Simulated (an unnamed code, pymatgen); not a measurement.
# An unknown phase: cell and symmetry from its lines

Radiation: neutrons of λ = 1.909 Å (absorption by B left out). One phase. Its formula is LaB3Pd.

The pattern is calculated, not measured: kinematic powder neutron diffraction, constant wavelength, bound coherent scattering lengths of natural elements, Lorentz factor 1/(sin² θ cos θ), nuclear scattering alone (pymatgen; no thermal factor). Listed are lines of intensity 0.5 or more between 0° and 90°.

2θ in degrees (relative intensity): 21.066 (12), 33.096 (2.2), 42.890 (9.4), 44.852 (8.9), 45.244 (100), 50.052 (67), 63.794 (24), 64.103 (13), 65.300 (75), 66.516 (1.2), 69.450 (5.7), 75.190 (1.2), 81.342 (15), 82.995 (83), 83.833 (95), 87.951 (0.5)

Find the lattice, the cell and the symmetry.

The lines index on tetragonal axes, where 1/d² = (h² + k²)/a² + l²/c². Least squares over the listed lines gives 1/a² = 0.079870 and 1/c² = 0.009170 Å⁻².

```
2θ (°)  1/d² obs  hkl  1/d² calc
21.066   0.03668  002    0.03668
33.096   0.08904  101    0.08904
42.890   0.14672  004    0.14671
44.852   0.15974  110    0.15974
45.244   0.16240  103    0.16240
50.052   0.19642  112    0.19642
63.794   0.30645  114    0.30645
64.103   0.30911  105    0.30911
65.300   0.31948  200    0.31948
66.516   0.33011  006    0.33011
69.450   0.35616  202    0.35616
75.190   0.40852  211    0.40852
81.342   0.46619  204    0.46619
82.995   0.48188  213    0.48188
83.833   0.48985  116    0.48985
87.951   0.52918  107    0.52918
```

Cell: a = 3.5384 Å, c = 10.4429 Å; volume 130.7 Å³.

All indices obey h+k+l=2n, so the lattice is body-centred (I). The space group sets no further condition on zones or rows. Absences alone leave I4, I-4, I4/m, I422, I4mm, I-4m2, I-42m and I4/mmm; intensities must choose among them.

In the model, 2 formula units of LaB3Pd fill the cell, 13.1 Å³ a site, density 7.06 g/cm³.

Structure used (LaB₃Pd, I-4m2 (no. 119)):

| site | atom | x | y | z |
| --- | --- | --- | --- | --- |
| 2a | La | 0 | 0 | 0 |
| 2d | Pd | 1/2 | 0 | 1/4 |
| 2c | B | 0 | 1/2 | 1/4 |
| 4e | B | 0 | 0 | 0.3511 |

The structure is made up (other elements in a known structure type) and was relaxed with DFT (PBEsol) in that symmetry; it need not be stable.

What the underlying runs cost (LaB3Pd), all on 4 threads of Intel Xeon Platinum 8375C at 2.90GHz (Ice Lake), shared host:

| program | run | level | atoms | k-mesh | cutoff | wall time |
| --- | --- | --- | --- | --- | --- | --- |
| pymatgen | neutron powder pattern | – | – | – | – | 1.3 s |
| unnamed code | cell relaxation | PBEsol | 5 | 10×10×10 | 420 eV | 59 s |

[Logs are printed without paths, hosts, clocks, repeated set-up lines and the standing remarks that a program may print on its own settings, such as how far it seeks lower states.]

[A formula made up here can match a known compound.]
